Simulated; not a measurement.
# Hybrid functionals on random alloy of the polar orthorhombic (Pca2_1) HfO2-TiO2 line, x = 0.0625 (96 atoms), part 3 of 3

Aim: see how levels and forces of random alloy of the polar orthorhombic (Pca2_1) HfO2-TiO2 line, x = 0.0625 (96 atoms) change from semilocal to hybrid functionals, and at what cost.

Kohn-Sham DFT, PBE, PAW (set soft_2), plane waves.

The cell: 30 Hf, 64 O and 2 Ti. The host structure and its lattice constant were typed by rule, without a check against the phase diagram. Sampling is at Γ alone, for a cell whose shortest periodic width is 10 Å. The levels lack spin–orbit coupling.

So far. Step 5 (Functional LDA): Forces differ from the reference by 61 meV/Å r.m.s., 12 % of their size; the pressure by -14 GPa and the gap by -0.061 eV. Step 6 (Functional PBEsol): Forces differ from the reference by 33 meV/Å r.m.s., 6.4 % of their size; the pressure by -7.7 GPa and the gap by -0.013 eV.

### Step 8. What the reference run shows

The comparisons rest on this run, so its electronic structure is set out here.

Neighbours are counted within 2.82 Å (O-Hf), 2.68 Å (O-Ti).

Length of the force by element and coordination:

| element | coordination | atoms | mean length of the force (eV/Å) | spread | least | most |
| --- | --- | --- | --- | --- | --- | --- |
| Hf | all | 30 | 0.997 | 0.439 | 0.247 | 1.75 |
| O | all | 64 | 0.682 | 0.382 | 0.154 | 2.01 |
| O | 3 | 32 | 0.671 | 0.376 | 0.154 | 1.66 |
| O | 4 | 32 | 0.692 | 0.387 | 0.235 | 2.01 |
| Ti | all | 2 | 0.895 | 0.118 | 0.776 | 1.01 |

Löwdin charges by element and coordination (they lack the spilled electrons, 0.031 e an atom on average):

| element | coordination | atoms | mean charge (e) | spread | least | most |
| --- | --- | --- | --- | --- | --- | --- |
| Hf | all | 30 | 1.43 | 0.007 | 1.42 | 1.45 |
| O | all | 64 | -0.670 | 0.0084 | -0.686 | -0.651 |
| O | 3 | 32 | -0.668 | 0.0093 | -0.686 | -0.651 |
| O | 4 | 32 | -0.672 | 0.0066 | -0.684 | -0.659 |
| Ti | all | 2 | 1.44 | 0.0019 | 1.44 | 1.45 |

States in the cell by windows of 1 eV, zero at the Fermi level; the larger projections on atomic orbitals stand beside the total:

| from (eV) | to (eV) | total | O p | Hf d | O s | Hf f |
| --- | --- | --- | --- | --- | --- | --- |
| -18 | -17 | 33.0 | 0.2 | 3.2 | 24.5 | 0.1 |
| -17 | -16 | 82.3 | 0.2 | 9.4 | 67.6 | 0.5 |
| -16 | -15 | 10.7 | 0.0 | 0.9 | 9.1 | 0.1 |
| -15 | -11 | 0.0 | 0.0 | 0.0 | 0.0 | 0.0 |
| -11 | -10 | 417.8 | 1.5 | 0.2 | 0.5 | 415.5 |
| -10 | -9 | 2.2 | 0.0 | 0.0 | 0.0 | 2.2 |
| -9 | -6 | 0.0 | 0.0 | 0.0 | 0.0 | 0.0 |
| -6 | -5 | 17.4 | 12.1 | 3.6 | 0.1 | 0.1 |
| -5 | -4 | 77.7 | 54.9 | 18.3 | 0.5 | 0.2 |
| -4 | -3 | 66.9 | 50.4 | 11.1 | 1.0 | 0.3 |
| -3 | -2 | 75.6 | 63.3 | 7.8 | 0.8 | 0.4 |
| -2 | -1 | 80.1 | 69.7 | 6.9 | 0.5 | 0.4 |
| -1 | 0 | 65.6 | 60.9 | 2.8 | 0.3 | 0.2 |
| 0 | 1 | 0.7 | 0.7 | 0.0 | 0.0 | 0.0 |
| 1 | 2 | 0.0 | 0.0 | 0.0 | 0.0 | 0.0 |
| 2 | 3 | 11.7 | 1.5 | 0.5 | 0.1 | 0.0 |
| 3 | 4 | 7.4 | 1.2 | 1.2 | 0.3 | 0.0 |
| 4 | 5 | 34.3 | 3.6 | 28.2 | 0.4 | 0.0 |

The curve was stored every 0.10 eV, coarse against its broadening of 0.08 eV, so these counts are rough.

With fixed occupations the program's Fermi level is the highest filled level; weight inside the gap is the broadening of levels at its edges.

Between -26 and -18 eV lie 2 more states.

The stored curve holds about 932 of the 1188 electrons; the rest, give or take the few that broadening carries across the Fermi level, lie in deeper levels below its range.

The levels nearest the highest filled one (over half full), pooled over k-points and spins:

| level less the highest filled one (eV) | occupation |
| --- | --- |
| -0.304 | 2 |
| -0.213 | 2 |
| -0.211 | 2 |
| -0.114 | 2 |
| -0.0901 | 2 |
| 0 | 2 |
| 2.14 | 0 |
| 2.24 | 0 |
| 2.34 | 0 |
| 2.40 | 0 |
| 2.82 | 0 |
| 2.97 | 0 |

Valence density in the ac plane at fractional y = 0.131, with atoms of Hf and Ti within 0.2 Å of it. It is the smooth field of the valence electrons, not physical close to the nuclei.

Ten steps, logarithmic in the rise over the least value, from '_' (0 e/Å³) to '@' (30 e/Å³), each cell a mean:
```
________..::--==--......______________..::----::......______
________::++##%%##--..________________..++##%%**--..________
________::**@@@@%%++..________________::**@@@@%%++..________
____....::++%%%%##==..____________....::++%%%%##==..________
__........::====--......________........::==++==::....______
__......____________........__........______..____......____
::::..________________......::----..________________........
**++--..________________..--**%%##==..__________________::++
####++..________________..++%%@@@@**::__________________--**
****==......____________..==##%%%%++::......____________::++
--::..........__________....==++==::........____________..::
________........____....______..______........__........____
__________..----::......________________..------......______
________..==####**--..________________..==##%%##==..________
________::**@@@@%%++..________________::**@@@@%%++..________
____....::**%%@@##==..____________....::++%%@@##++..________
__........--==++==::....________........::==++==::..________
........____....____......____........______..____......____
----::..______________......::----::..______________......::
%%##++::________________..--**%%##++::________________..--**
@@@@##--________________..==%%@@@@**--________________..==%%
%%%%**::....____________..==##%%%%++::....____________..--##
++++--........________......--++==::........________......--
....____........____......____....____........____......____
```
Columns run along a (10.5 Å), rows up along c (10.1 Å). Atoms in or near the plane, at fractional coordinates: Hf at (0.02, 0.13), Hf at (0.23, 0.38), Ti at (0.01, 0.63), Hf at (0.23, 0.88), Hf at (0.52, 0.13), Hf at (0.74, 0.38), Hf at (0.51, 0.63), Hf at (0.73, 0.88).

Electrostatic potential energy in the ac plane at fractional y = 0.131, with atoms of Hf and Ti within 0.2 Å of it. With pseudopotentials it is smooth inside the atoms' cores, unlike the true potential.

Ten even steps from '0' (-26 eV) to '9' (20 eV), each cell a mean:
```
999886435789999999986445789999
999862000479999999862001479999
999850010278999999851010279999
999862000479999999862000379999
999986334789999999985324689999
889998778899998888998778899999
457899999999875446899999999986
013799999999740002689999999851
001699999998720100589999999730
003799999999730002689999999841
446899999999864236899999999975
888999889999988778999888999998
999987556789999999987545789999
999863001479999999873001379999
999851010268999999861010168999
999861000379999999862000279999
999975223689999999986323689999
888988777899998888998777899998
446889999999875446899999999876
002689999999841002689999999851
100489999999720100589999999730
001589999999730001689999999740
225789999999864235799999999874
778898888999988778998888999988
```
Columns run along a (10.5 Å; values clipped at the 3rd and 97th percentile), rows up along c (10.1 Å). Atoms in or near the plane, at fractional coordinates: Hf at (0.02, 0.13), Hf at (0.23, 0.38), Ti at (0.01, 0.63), Hf at (0.23, 0.88), Hf at (0.52, 0.13), Hf at (0.74, 0.38), Hf at (0.51, 0.63), Hf at (0.73, 0.88).

Mean Löwdin charges: Hf +1.43, O -0.67, Ti +1.44 e.

### Step 9. Distances and neighbours

These statistics describe the geometry on which the runs were made.

Density 10.0 g/cm³, 11.16 Å³ an atom.

g(r), total and by pair (bins of 0.2 Å):

| r (Å) | total | O-O | O-Hf | O-Ti | Hf-Hf | Hf-Ti | Ti-Ti |
| --- | --- | --- | --- | --- | --- | --- | --- |
| 1.90 | 0.14 | 0.00 | 0.28 | 0.85 | 0.00 | 0.00 | 0.00 |
| 2.10 | 3.17 | 0.00 | 7.14 | 6.76 | 0.00 | 0.00 | 0.00 |
| 2.30 | 1.20 | 0.00 | 2.71 | 2.58 | 0.00 | 0.00 | 0.00 |
| 2.50 | 0.92 | 2.07 | 0.00 | 0.00 | 0.00 | 0.00 | 0.00 |
| 2.70 | 1.42 | 3.19 | 0.00 | 0.00 | 0.00 | 0.00 | 0.00 |
| 2.90 | 0.77 | 1.74 | 0.00 | 0.00 | 0.00 | 0.00 | 0.00 |
| 3.10 | 0.57 | 0.75 | 0.54 | 0.67 | 0.00 | 0.00 | 0.00 |
| 3.30 | 0.40 | 0.66 | 0.13 | 0.00 | 0.50 | 0.62 | 0.00 |
| 3.50 | 1.55 | 1.10 | 0.91 | 0.54 | 6.01 | 6.41 | 0.00 |
| 3.70 | 0.96 | 0.58 | 0.59 | 0.99 | 3.84 | 3.10 | 15.80 |
| 3.90 | 1.04 | 1.30 | 0.57 | 0.84 | 1.88 | 1.88 | 0.00 |
| 4.10 | 1.17 | 0.55 | 2.09 | 1.96 | 0.00 | 0.00 | 0.00 |
| 4.30 | 1.31 | 0.96 | 1.98 | 1.98 | 0.00 | 0.00 | 0.00 |
| 4.50 | 0.85 | 0.48 | 1.44 | 1.33 | 0.00 | 0.00 | 0.00 |
| 4.70 | 0.91 | 0.95 | 1.10 | 1.06 | 0.00 | 0.00 | 0.00 |
| 4.90 | 0.42 | 0.43 | 0.50 | 0.42 | 0.12 | 0.29 | 0.00 |
| 5.10 | 1.17 | 1.58 | 0.58 | 0.51 | 1.97 | 1.94 | 0.00 |
| 5.30 | 1.36 | 2.03 | 0.77 | 0.94 | 0.96 | 1.02 | 0.00 |
| 5.50 | 0.64 | 0.12 | 1.30 | 1.42 | 0.00 | 0.00 | 0.00 |
| 5.70 | 1.65 | 2.09 | 1.62 | 1.44 | 0.00 | 0.00 | 0.00 |
| 5.90 | 0.48 | 0.66 | 0.35 | 0.39 | 0.27 | 0.00 | 0.00 |
| 6.10 | 1.17 | 1.05 | 0.65 | 0.62 | 3.75 | 4.19 | 0.00 |
| 6.30 | 1.16 | 0.95 | 0.95 | 1.00 | 2.77 | 3.04 | 0.00 |
| 6.50 | 0.88 | 0.84 | 0.99 | 0.79 | 0.62 | 0.51 | 0.00 |
| 6.70 | 0.86 | 0.43 | 1.32 | 1.49 | 0.70 | 0.96 | 0.00 |
| 6.90 | 0.88 | 0.91 | 1.08 | 1.05 | 0.00 | 0.00 | 0.00 |
| 7.10 | 0.87 | 0.91 | 0.79 | 0.86 | 1.04 | 1.11 | 0.00 |
| 7.30 | 1.48 | 1.69 | 1.14 | 1.06 | 2.00 | 2.14 | 0.00 |

Bonds by pair of elements; cutoffs follow the first minimum of g(r), held within bounds set by covalent radii, and pairs that aren't listed don't count as bonded:

| pair A-B | cutoff (Å) | bonds | mean length (Å) | spread (Å) | shortest (Å) | B about A | A about B |
| --- | --- | --- | --- | --- | --- | --- | --- |
| O-Hf | 2.82 | 210 | 2.15 | 0.082 | 1.97 | 3.28 | 7 |
| O-Ti | 2.68 | 14 | 2.15 | 0.097 | 2 | 0.219 | 7 |

How many atoms have how many bonded neighbours:

| element | mean | 3 | 4 | 7 |
| --- | --- | --- | --- | --- |
| Hf | 7 | 0 | 0 | 30 |
| O | 3.5 | 32 | 32 | 0 |
| Ti | 7 | 0 | 0 | 2 |

First main peaks of g(r), for some of the pairs, lie near 2.75 Å (O-O), 2.14 Å (O-Hf), 2.13 Å (O-Ti), 3.48 Å (Hf-Hf) and 3.49 Å (Hf-Ti). With the cutoffs above, all Hf atoms have 7, 50 % of O atoms have 3 and as many 4 and all Ti atoms have 7 bonded neighbours.

The surroundings of O69, which bears the longest force, nearest first, numbered as they follow in the input and with coordinates relative to it.

| atom | x | y | z | distance (Å) | bonds | Löwdin charge (e) | Fx | Fy | Fz (eV/Å) |
| --- | --- | --- | --- | --- | --- | --- | --- | --- | --- |
| O69 | 0.00 | 0.00 | 0.00 | 0.00 | 4 | -0.67 | 1.29 | 0.91 | 1.25 |
| Hf52 | -1.28 | -0.96 | -1.23 | 2.02 | 7 | 1.42 | -1.50 | -0.01 | -0.01 |
| Hf63 | -0.99 | 1.40 | 1.31 | 2.16 | 7 | 1.45 | -0.78 | -0.01 | -0.31 |
| Hf50 | 1.31 | 1.40 | -1.21 | 2.27 | 7 | 1.44 | -0.23 | -0.49 | -0.30 |
| Ti13 | 1.60 | -0.96 | 1.34 | 2.30 | 7 | 1.45 | 0.68 | -0.60 | -0.44 |
| O60 | 0.26 | 0.05 | -2.51 | 2.52 | 4 | -0.67 | 0.42 | -0.23 | -0.05 |
| O72 | 0.26 | 0.01 | 2.58 | 2.60 | 4 | -0.67 | 0.93 | -0.19 | -1.11 |
| O67 | 0.74 | 2.44 | 0.52 | 2.60 | 3 | -0.66 | -0.47 | -0.62 | -0.07 |
| O71 | -2.61 | 0.37 | 0.06 | 2.63 | 4 | -0.68 | -0.18 | 0.56 | -0.26 |
| O23 | 2.68 | 0.43 | 0.08 | 2.71 | 4 | -0.67 | -1.13 | -0.77 | 0.05 |
| O91 | 0.74 | -2.58 | 0.54 | 2.74 | 3 | -0.65 | 0.95 | 1.17 | 0.70 |
| O65 | -1.86 | -1.97 | 0.54 | 2.76 | 3 | -0.68 | -0.02 | -0.25 | 0.31 |

The column of bonds counts only the pairs O-Hf within 2.82 Å, O-Ti within 2.68 Å; other neighbours, such as metal atoms beside each other in a compound, aren't counted, and periodic images can show an atom twice.

### Step 10. Results

- free energy per atom: -5345.0201 eV/atom
- density: 10.03 g/cm³
- pressure: 4.294 GPa
- r.m.s. force component: 0.5148 eV/Å
- gap (highest filled to lowest empty level): 2.14 eV
- wall time of the 5 DFT runs: 6.6 min

In words: In order of size, the gap is 2.08 eV (LDA), 2.13 eV (PBEsol), 2.14 eV (PBE), 2.45 eV (r2SCAN) and 3.66 eV (HSE06). Among the changes of functional, dispersion, potentials or spin set against this reference, functional HSE06 moves the forces most, by 68 meV/Å r.m.s. (13 %). The gap changes by +1.52 eV with HSE06.

Between filled and empty levels lie 2.14 eV at Γ alone; the mesh holds the band edges only if they fold onto it, so the gap at this level can be narrower or closed. With the cutoffs above, all Hf atoms have 7, 50 % of O atoms have 3 and as many 4 and all Ti atoms have 7 bonded neighbours.

**Limits.** The geometry was built by rule, was displaced at random and isn't relaxed at this level: its force components are 0.51 eV/Å r.m.s. The pressure of 4.3 GPa belongs to a cell and atoms that aren't relaxed at this level.

Measured cost of this study's runs, whether or not they are used above (SCF and DOS, Hf15TiO32, 96 atoms, k-mesh 1×1×1), all on 4 threads of AMD EPYC 9B45 (Zen 5), shared host:

| level | cutoff | wall time |
| --- | --- | --- |
| PBE | 420 eV | 30 s |
| HSE06 | 420 eV | 5.1 min |
| r2SCAN | 500 eV | 28 s |
| LDA | 420 eV | 14 s |
| PBEsol | 420 eV | 13 s |

[Logs are printed without paths, hosts, clocks, repeated set-up lines and the standing remarks that a program may print on its own settings, such as how far it seeks lower states.]

[Hosts, paths, dates, database ids (printed as entryN), source tags and the programs' standing remarks are cut or masked in the printed files.]
